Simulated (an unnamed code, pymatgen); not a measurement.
## Zn3Mo, a series: vacancies on the Mo site 1

Space group P6_3/mmc (no. 194), a = 5.3675 Å, c = 4.5340 Å.

```
site  atom       x       y    z
  2d    Mo     2/3     1/3  1/4
  6h    Zn  0.3346  0.1673  3/4
```

A made-up structure: cell and coordinates come from a r2SCAN relaxation of a made-up starting structure.

Simulated with pymatgen: kinematic powder X-ray diffraction, neutral independent atoms without anomalous dispersion, Lorentz-polarisation factor of an unpolarised beam without monochromator; no thermal factor.

Radiation: X-rays of λ = 0.4592 Å; lines of intensity 0.1 or more. Sites are counted in the order of the table. The series: vacancies on the Mo site 1. At x = 0.2 the mixed sites hold 0.8 Mo (multiplicity 2), and the other members scale with x.

Line positions don't change along the series; relative intensities do.

```
2θ (°)  hkl  x = 0   0.05    0.2
  5.66  100    1.1    0.8    0.1
  8.11  101    2.3    1.5    0.2
  9.81  110    1.0    0.7   <0.1
 11.34  200   23.0   23.0   23.0
 11.63  002   28.6   28.6   28.6
 12.75  201  100.0  100.0  100.0
 12.94  102    0.3    0.2   <0.1
 15.02  210    0.1   <0.1   <0.1
 15.24  112    0.6    0.4   <0.1
 16.11  211    0.8    0.6   <0.1
 16.27  202   16.4   16.4   16.3
 17.04  300    0.2    0.1   <0.1
 18.38  103    0.2    0.2   <0.1
 19.03  212    0.1   <0.1   <0.1
 19.70  220   17.9   17.9   17.9
 20.68  302    0.3    0.2   <0.1
 20.88  203   22.3   22.2   22.2
 21.34  311    0.4    0.2   <0.1
 22.79  400    2.8    2.8    2.8
 22.94  222   21.6   21.6   21.5
 23.12  213    0.3    0.2   <0.1
 23.37  004    3.4    3.4    3.4
 23.54  401   14.8   14.8   14.8
 23.64  312    0.1   <0.1   <0.1
```

Among lines that reach an intensity of 2 and stay in both lists, at x = 0.2 101 falls most (2.3 to 0.2). Each list is scaled to its own strongest line, so a change of that line moves all others; ratios of lines are what counts.

Q: Read x from I(200) = 22.99, I(101) = 0.47.

The ratio I(200)/I(101) runs 10.128 at 0, 14.929 at 0.05, 143.688 at 0.2. The sample's 48.915 interpolates to 0.129 on a logarithmic scale of the ratio; the value used was 0.15, and the gap shows how far the curve bends between the points.

The same ends with neutrons of λ = 1.494 Å (no thermal factor), 2θ from 10° to 80°, the lines of either list (24 at most); a dash means under 0.1:

```csv
2θ (°),hkl,x = 0,0.2
18.50,100,0.2,-
26.61,101,0.4,-
32.32,110,0.2,-
37.49,200,20.7,20.7
38.48,002,26.4,26.4
42.34,201,100.0,100.0
51.10,112,0.2,-
54.26,211,0.3,-
54.81,202,21.6,21.6
67.65,220,31.5,31.5
71.46,302,0.1,-
72.25,203,43.3,43.3
74.08,311,0.1,-
```

Wall times in the study that this comes from, which may hold more runs than are used here (Zn3Mo), all on 4 threads of Arm Neoverse V1, shared host:

| program | run | level | atoms | k-mesh | cutoff | runs | wall time |
| --- | --- | --- | --- | --- | --- | --- | --- |
| pymatgen | X-ray powder pattern | – | – | – | – | 4 | 1.4 to 1.5 s each |
| pymatgen | neutron powder pattern | – | – | – | – | 2 | 1.5 s each |
| unnamed code | cell relaxation | r2SCAN | 8 | 6×6×6 | 500 eV | 1 | 37 s |

[Logs are printed without paths, hosts, clocks, repeated set-up lines and the standing remarks that a program may print on its own settings, such as how far it seeks lower states.]

[A formula made up here can match a known compound.]
